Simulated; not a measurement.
# Simulated STM of Ag(100)-(2x1)-Fe surface alloy, part 5 of 5

What would an STM show on Ag(100)-(2x1)-Fe surface alloy at several biases?

Plane-wave DFT, PBE, built-in PAW (the session's first sound run).

So far, work function, upper face (eV): step 2 (relaxation, PBE) 4.20; step 3 (images and spectra, PBE) 4.20; step 4 (another functional: hamiltonian.xc = "lda") 4.57; step 5 (another functional: hamiltonian.xc = "r2scan") 4.14.

**7. The same run with other settings**

Level of this step: plane-wave DFT, PBE, built-in PAW; Tersoff-Hamann images.

Another changed input: it repeats the earlier run that gave the images with scf.occupations.method from fermi_dirac to methfessel_paxton, scf.occupations.width from 0.05 to 0.025, kpoints.mp_grid.shift to [0.5, 0.5, 0.0] and scf.eigensolver.kind to davidson; its output block differs too.

The input, input.yaml:

```yaml
crystal:
  lattice:
    - [5.7841334701, 0.0, 0.0]
    - [0.0, 2.8920667351, 0.0]
    - [0.0, 0.0, 23.435]
  atoms:
    - { symbol: Ag, position: [0.25, 0.5, 0.3627053552] }
    - { symbol: Ag, position: [0.75, 0.5, 0.3627053552] }
    - { symbol: Ag, position: [0.0, 0.0, 0.4499679966] }
    - { symbol: Ag, position: [0.5, 0.0, 0.4499679966] }
    - { symbol: Ag, position: [0.2495232874, 0.5, 0.5406222097] }
    - { symbol: Ag, position: [0.7504767126, 0.5, 0.5406222097] }
    - { symbol: Ag, position: [0.0, 0.0, 0.6292300709] }
    - { symbol: Fe, position: [0.5, 0.0, 0.6186395851], spin: 3.0 }
magnetization:
  spin_polarized: true
kpoints:
  mp_grid: { grid: [10, 20, 1], shift: [0.5, 0.5, 0.0] }
hamiltonian:
  xc: pbe
scf:
  occupations: { method: methfessel_paxton, width: 0.025 }
  convergence: { dr2_threshold: 1.0e-09 }
  n_extra_bands: 18
  eigensolver: { kind: davidson }
efield:
  axis: 3
  dipole_correction: true
  ramp_position: 0.97
  ramp_width: 0.06
output:
  band_densities: [{ e_range: [-1.0, 0] }, { e_range: [0, 1.0] }]
  write_potential: true
  write_density: true
  volumetric_format: npy
```

Started as:

```console
dft run input.yaml --threads 4 --pin off --max-ram 12288MiB --backend cpu --events-out ev --progress --plain --runs-dir out
```

Numbers of over 12 decimals in the logs are rounded to 6 here.

Output:

```text
[...]
Crystal: 8 atoms, lattice volume = 392.023 Å³
Basis set: ecut = 420 eV, 7657 PW (Γ)
Bands: 93, of which v1, the nominal top of the filled ones, is band 75 counted from 1 (74 counted from 0)
Symmetry: 4 space group operations
k-points: 50 of 200
[...]
Starting moments: Σ|m| = 3 μB on 1 of 8 sites
[...]
SCF iter  11: F=—  HF=-57610.949136 eV  |F-HF|=—  |Δ(HF+E_count)|=         —  Δρ=5.43e-4 (↑5.15e-5 ↓5.43e-4)  dr2=7.45e-4  dr2_m=2.96e-4  M=3.070 μB ∫|m|=3.456 μB  β_m=0.92  ethr=1.10e-7  p=0.003 e·Å  D=1.29e-3 V/Å  ΔV_dip=-0.03 eV  dr2_dipole=7.73e-5  V_vac-E_F(+/−)=4.24/4.27 eV  ⟨swp⟩=4.2  Hψ=18786  notcnv=0  defer=4
[...]
iteration 11: the input's own smearing fills from here on; a Gaussian of 0.025 eV has filled iterations ahead of it
SCF iter  12: F=—  HF=-57610.949375 eV  |F-HF|=—  |Δ(HF+E_count)|=   2.39e-4  S|Δr|=    0.00e0  Δρ=5.54e-4 (↑8.25e-5 ↓5.54e-4)  dr2=2.77e-3  dr2_m=2.31e-4  M=3.059 μB ∫|m|=3.446 μB  β_m=0.96  ethr=1.10e-7  p=0.003 e·Å  D=1.34e-3 V/Å  ΔV_dip=-0.03 eV  dr2_dipole=4.36e-4  V_vac-E_F(+/−)=4.25/4.28 eV  ⟨swp⟩=4.6  Hψ=19905  notcnv=0  defer=30  recentre
[...]
SCF iter  32: F=-57610.950177 eV  HF=-57610.950177 eV  |F-HF|=5.75e-10  |Δ(HF+E_count)|=   4.56e-9  S|Δr|=    0.00e0  Δρ=2.24e-7 (↑2.24e-7 ↓1.90e-7)  dr2=4.87e-10  dr2_m=5.07e-11  M=3.096 μB ∫|m|=3.465 μB  ethr=4.95e-12  p=0.004 e·Å  D=2.03e-3 V/Å  ΔV_dip=-0.05 eV  dr2_dipole=4.81e-12  V_vac-E_F(+/−)=4.22/4.26 eV  ⟨swp⟩=4.0  Hψ=20884  notcnv=0  defer=2
SCF 1 converged in 32 iterations: F = -57610.950177 eV  dr2 = 4.87e-10
[...]
SCF iter   2: F=-57610.950607 eV  HF=-57610.950608 eV  |F-HF|=4.61e-7  |Δ(HF+E_count)|=   1.81e-7  Δρ=4.72e-6 (↑3.72e-6 ↓4.72e-6)  dr2=5.08e-7  dr2_m=1.78e-8  M=3.098 μB ∫|m|=3.465 μB  ethr=4.86e-10  p=0.004 e·Å  D=2.03e-3 V/Å  ΔV_dip=-0.05 eV  dr2_dipole=9.52e-8  V_vac-E_F(+/−)=4.22/4.26 eV  ⟨swp⟩=3.0  Hψ=17228  notcnv=0
SCF 2 converged in 2 iterations: F = -57610.950607 eV  dr2 = 5.08e-7
Symmetry: 2 space group operations
k-points: 50 of 200 (time reversal used)
[...]
SCF iter   8: F=-57610.961976 eV  HF=-57610.961976 eV  |F-HF|=1.46e-10  |Δ(HF+E_count)|=  5.82e-11  Δρ=1.09e-7 (↑7.83e-8 ↓1.09e-7)  dr2=1.64e-10  dr2_m=2.13e-11  M=3.100 μB ∫|m|=3.432 μB  ethr=3.65e-12 (applied; sched 1.00e-12)  p=0.004 e·Å  D=1.84e-3 V/Å  ΔV_dip=-0.04 eV  dr2_dipole=3.84e-11  V_vac-E_F(+/−)=4.22/4.26 eV  ⟨swp⟩=3.1  Hψ=17837  notcnv=0
SCF 3 converged in 8 iterations: F = -57610.961976 eV  dr2 = 1.64e-10
[...]
SCF iter   8: F=-57610.961697 eV  HF=-57610.961697 eV  |F-HF|=3.93e-10  |Δ(HF+E_count)|=  6.40e-10  S|Δr|=    0.00e0  Δρ=3.35e-7 (↑1.46e-7 ↓3.35e-7)  dr2=4.77e-10  dr2_m=1.28e-10  M=3.098 μB ∫|m|=3.432 μB  ethr=2.94e-11  p=0.004 e·Å  D=1.82e-3 V/Å  ΔV_dip=-0.04 eV  dr2_dipole=5.18e-11  V_vac-E_F(+/−)=4.22/4.26 eV  ⟨swp⟩=3.0  Hψ=17061  notcnv=0
SCF 4 converged in 8 iterations: F = -57610.961697 eV  dr2 = 4.77e-10
[...]
SCF converged after 8 iterations
Magnetization: 3.0984 μB (76.0492 up, 72.9508 down)
Absolute magnetization: 3.4359 μB (∫|ρ↑−ρ↓|, with the PAW one-centre terms)
[...]
Per-site moments (μB) at R_I (Å): [(2.772071568535503e-5, 1.192978), (2.772071568537113e-5, 1.192978), (-0.00451294, 1.192978), (-0.00271154, 1.192978), (0.00522422, 1.132147), (0.00522422, 1.132147), (-0.000775528, 1.192978), (3.063701, 1.132147)]
Free energy (F): -57610.961697 eV
[...]
Internal energy: -57610.961424 eV  (E = F + TS)
E sigma→0 (E₀):  -57610.961629 eV
Entropy (-TS):   -0.000273 eV (-0.034 meV/atom)
Fermi energy:    3.080517 eV
Step filling:    the computed levels leave a gap of 0.0000 eV = 0.0 smearing widths at the electron count; against every level under it full and every level over it empty, smearing changes F+E_penalty+E_count by -0.235 meV and its σ→0 estimate by -0.167 meV
Dipole field:    D = 0.001809 V/Å  (p = 0.003919 e·Å, saw-weighted, corrected)
Work function:   Φ+ = 4.2190 eV   Φ− = 4.2614 eV
[...]
--- Band table (eV; the first three rows and the last of 100) ---
  k-point 0 ↑: bands = [... 71 lower, 0.5701, 0.7770, 1.1346, 1.1528, 2.2144, 2.6589, 2.8753, 3.2433, ... 14 higher]
  k-point 1 ↑: bands = [... 71 lower, 0.7233, 0.7799, 1.0850, 1.1052, 2.3214, 2.8591, 3.0243, 3.3595, ... 14 higher]
  k-point 2 ↑: bands = [... 71 lower, 0.7663, 0.9554, 1.0146, 1.0759, 2.5122, 3.1947, 3.3028, 3.5683, ... 14 higher]
  k-point 49 ↓: bands = [... 71 lower, 3.5473, 3.7397, 3.9408, 4.3886, 4.4514, 4.8757, 4.9217, 5.4502, ... 14 higher]
--- Band densities, each state counted as filled ---
  window                                       electrons  max residual (eV)  cut levels
  e_range: [-1, 0]                   1.160000 + 2.700000             4.0e-5           0
  e_range: [0, 1]                    1.280000 + 3.420000             2.9e-4           0
```

Elapsed: 24 min, on 4 threads of Arm Neoverse V1, shared host; peak memory 7.7 GiB; 1.6 h of CPU time.

This step gave:

| Property | Result |
| --- | --- |
| energy at zero smearing | -57610.9616 eV |
| total moment | 3.098 μB |
| site moments | 2.77e-5, 2.77e-5, -0.004513, -0.002712, 0.005224, 0.005224, -7.76e-4, 3.064 μB |
| work function, upper face | 4.219 eV |
| work function, lower face | 4.261 eV |
| dipole along the normal | 0.003919 e·Å |
| decay constant at -1 V | 1.127 Å⁻¹ |
| decay constant at +1 V | 1.004 Å⁻¹ |
| step between the vacuum levels | -0.04239 eV |

Tip height over the top atom over a1 and a2. Constant current at the density 8.433e-04 e/Å^3, sample bias -1 V.

Ten even steps from '_' (2.35 Å) to '@' (2.66 Å):
```
@@@@%%##**++--::..______..::--++**##%%@@
@@@@%%##**++==::....__....::==++**##%%@@
@@@@%%##**++--::::......::::--++**##%%@@
@@%%%%##**==--::::......::::--==**##%%%%
%%%%##**++==--::::......::::--==++**##%%
%%%%##**++==--::::......::::--==++**##%%
%%####**++----::..........::----++**####
####**++==--::::..........::::--==++**##
####**++==--::::..........::::--==++**##
####**++==--::..............::--==++**##
####**++==--::..............::--==++**##
####**++==--::....______....::--==++**##
####**++==--::....______....::--==++**##
%%%%##**==--::..__________..::--==**##%%
%%%%##**++--::..__________..::--++**##%%
@@%%%%**++==::..__________..::==++**%%%%
@@@@%%##++==--::..______..::--==++##%%@@
@@@@%%##**==--::..______..::--==**##%%@@
@@@@%%##**++--::..______..::--++**##%%@@
@@@@@@##**++--::..______..::--++**##@@@@
```
Columns: a1 from 0 to 0.95; rows upwards: a2 from 0 to 0.95.

Tip height over the top atom over a1 and a2. Constant current at the density 7.824e-04 e/Å^3, sample bias -1 V, tip polarisation 0.4 along the up spin.

Values in Å, 12 rows by 16 columns, each cell a mean:
```
2.64 2.62 2.59 2.55 2.50 2.47 2.45 2.44 2.43 2.44 2.45 2.47 2.51 2.55 2.60 2.63
2.63 2.61 2.58 2.54 2.49 2.47 2.45 2.44 2.44 2.44 2.45 2.47 2.51 2.55 2.59 2.61
2.61 2.59 2.56 2.52 2.48 2.46 2.44 2.44 2.43 2.44 2.45 2.46 2.49 2.53 2.57 2.60
2.59 2.57 2.54 2.50 2.46 2.44 2.43 2.43 2.43 2.43 2.43 2.45 2.47 2.51 2.55 2.58
2.57 2.55 2.52 2.49 2.45 2.43 2.42 2.42 2.42 2.42 2.42 2.43 2.46 2.49 2.53 2.56
2.56 2.55 2.52 2.48 2.44 2.42 2.41 2.41 2.42 2.41 2.41 2.42 2.45 2.48 2.52 2.55
2.56 2.55 2.52 2.48 2.44 2.42 2.41 2.41 2.41 2.41 2.41 2.42 2.45 2.48 2.52 2.55
2.58 2.56 2.53 2.49 2.44 2.42 2.41 2.41 2.41 2.41 2.41 2.42 2.46 2.50 2.54 2.57
2.60 2.58 2.55 2.50 2.46 2.43 2.42 2.41 2.41 2.41 2.42 2.43 2.47 2.51 2.55 2.58
2.62 2.60 2.57 2.53 2.48 2.45 2.43 2.42 2.42 2.42 2.43 2.45 2.49 2.53 2.58 2.61
2.63 2.62 2.58 2.54 2.49 2.46 2.44 2.43 2.42 2.43 2.44 2.46 2.50 2.55 2.59 2.62
2.64 2.62 2.59 2.55 2.50 2.47 2.45 2.43 2.43 2.43 2.45 2.47 2.51 2.56 2.60 2.63
```
Columns: a1 from 0 to 0.95; rows upwards: a2 from 0 to 0.95.

Tip height over the top atom over a1 and a2. Constant current at the density 1.572e-03 e/Å^3, sample bias +1 V.

Ten even steps from '0' (2.41 Å) to '9' (2.60 Å):
```
55433356899986533345
54433346899986433344
44322346789876432234
33322245789875422233
32211235788875321122
22111135678765311112
11100124678764210011
11000124677764210001
10000124677764210000
00000124677764210000
11000124678764210001
11100135678765310011
22111235788875321112
32212245789875422122
33322346789876432233
44333356899986533334
44433456899986543344
55433457899987543345
55443457899987543445
55443457899987543445
```
Columns: a1 from 0 to 0.95; rows upwards: a2 from 0 to 0.95.

Tip height over the top atom over a1 and a2. Constant current at the density 1.536e-03 e/Å^3, sample bias +1 V, tip polarisation 0.4 along the up spin.

Values in Å, 12 rows by 16 columns, each cell a mean:
```
2.55 2.54 2.52 2.49 2.49 2.50 2.53 2.55 2.56 2.55 2.53 2.50 2.49 2.50 2.52 2.54
2.54 2.53 2.50 2.48 2.48 2.49 2.52 2.55 2.55 2.54 2.52 2.49 2.47 2.49 2.51 2.53
2.52 2.51 2.49 2.46 2.46 2.48 2.51 2.53 2.54 2.53 2.50 2.48 2.46 2.47 2.49 2.51
2.50 2.49 2.46 2.45 2.44 2.47 2.50 2.52 2.53 2.52 2.49 2.46 2.44 2.45 2.47 2.49
2.48 2.47 2.45 2.43 2.43 2.46 2.49 2.51 2.52 2.51 2.48 2.45 2.43 2.44 2.45 2.47
2.47 2.46 2.44 2.43 2.43 2.45 2.49 2.51 2.52 2.51 2.48 2.45 2.43 2.43 2.45 2.47
2.48 2.47 2.45 2.44 2.44 2.46 2.49 2.52 2.53 2.51 2.49 2.46 2.43 2.44 2.45 2.47
2.50 2.49 2.47 2.45 2.45 2.47 2.50 2.53 2.54 2.52 2.50 2.47 2.45 2.45 2.47 2.49
2.52 2.51 2.49 2.47 2.47 2.49 2.52 2.54 2.55 2.54 2.51 2.48 2.46 2.47 2.49 2.51
2.54 2.53 2.51 2.49 2.48 2.50 2.53 2.55 2.56 2.55 2.52 2.50 2.48 2.49 2.51 2.53
2.55 2.54 2.52 2.50 2.49 2.51 2.54 2.56 2.57 2.55 2.53 2.50 2.49 2.50 2.52 2.54
2.56 2.55 2.52 2.50 2.49 2.51 2.54 2.56 2.57 2.56 2.53 2.51 2.49 2.50 2.53 2.55
```
Columns: a1 from 0 to 0.95; rows upwards: a2 from 0 to 0.95.

Site moment by atom:

```
atom  site moment (μB)
 Ag1              0.00
 Ag2              0.00
 Ag3              0.00
 Ag4              0.00
 Ag5              0.01
 Ag6              0.01
 Ag7              0.00
 Fe8              3.06
```

```
                                                   quantity  this run  earlier run  difference
                             work function, upper face (eV)     4.219        4.204       0.015
                             work function, lower face (eV)     4.261        4.248       0.014
                              dipole along the normal (e·Å)  0.003919     0.004020     -1.0e-4
                                          total moment (μB)     3.098        3.107     -0.0088
                               decay constant at -1 V (Å⁻¹)     1.127        1.130     -0.0035
               corrugation at -1 V, setpoint from 2.5 Å (Å)    0.3085       0.3110     -0.0025
corrugation at -1 V, setpoint from 2.5 Å, polarised tip (Å)    0.2328       0.2236      0.0092
                               decay constant at +1 V (Å⁻¹)     1.004        1.003      0.0011
               corrugation at +1 V, setpoint from 2.5 Å (Å)    0.1989       0.2039     -0.0049
```

What moves beyond 0.01 in its unit (for the dipole 0.5 % and 5e-5 e·Å, for corrugations under 0.1 Å a tenth of their size): dipole along the normal (-0.000101 e·Å), work function, upper face (+0.0149 eV) and work function, lower face (+0.0138 eV).

**8. Outcome**

```json
{"work function": "4.20 eV", "filled states, sample bias -0.3 V, setpoint the mean density at 2.5 Å": "corrugation 0.13 Å, highest over Ag", "filled states, sample bias -0.3 V, setpoint the mean density at 4 Å": "corrugation 0.060 Å, highest over Ag", "filled states, sample bias -1 V, setpoint the mean density at 2.5 Å": "corrugation 0.31 Å, highest over Ag", "filled states, sample bias -1 V, setpoint the mean density at 4 Å": "corrugation 0.21 Å, highest over Ag", "filled states, sample bias -2 V, setpoint the mean density at 2.5 Å": "corrugation 0.28 Å, highest over Ag", "filled states, sample bias -2 V, setpoint the mean density at 4 Å": "corrugation 0.20 Å, highest over Ag", "empty states, sample bias +0.3 V, setpoint the mean density at 2.5 Å": "corrugation 0.12 Å, highest 1.3 Å off the nearest upper atom (Fe)", "empty states, sample bias +0.3 V, setpoint the mean density at 4 Å": "corrugation 0.036 Å, highest 1.2 Å off the nearest upper atom (Fe)", "empty states, sample bias +1 V, setpoint the mean density at 2.5 Å": "corrugation 0.20 Å, highest over Fe", "empty states, sample bias +1 V, setpoint the mean density at 4 Å": "corrugation 0.072 Å, highest over Fe", "empty states, sample bias +2 V, setpoint the mean density at 2.5 Å": "corrugation 0.21 Å, highest over Ag", "empty states, sample bias +2 V, setpoint the mean density at 4 Å": "corrugation 0.088 Å, highest over Ag"}
```

**Reading.** The bright spots lie over Ag in the filled states and over a site between the upper atoms or, by bias and height, over Fe or, by bias and height, over Ag in the empty states, with corrugations from 0.036 to 0.31 Å. Between 3 and 5 Å the density falls as exp(−2κz) with κ from 0.90 to 1.17 Å⁻¹, so the current drops by a factor of 6.1 to 10 per ångström. A spin-polarised tip changes the corrugation; over all biases run the largest change is from 0.31 to 0.22 Å. The Tersoff-Hamann model takes an s-wave tip and leaves out forces between tip and sample. Images nearer than 3 Å are at the edge of what it can describe. The in-plane cell was held at the value typed in, not relaxed. The magnetic order is the one reached from the typed start; other orders were not compared. Spin-orbit coupling is left out, which matters for the bands of elements this heavy.

[Logs are printed without paths, hosts, clocks, repeated set-up lines and the standing remarks that a program may print on its own settings, such as how far it seeks lower states.]

[Hosts, paths, dates, database ids (printed as entryN), source tags and the programs' standing remarks are cut or masked in the printed files.]
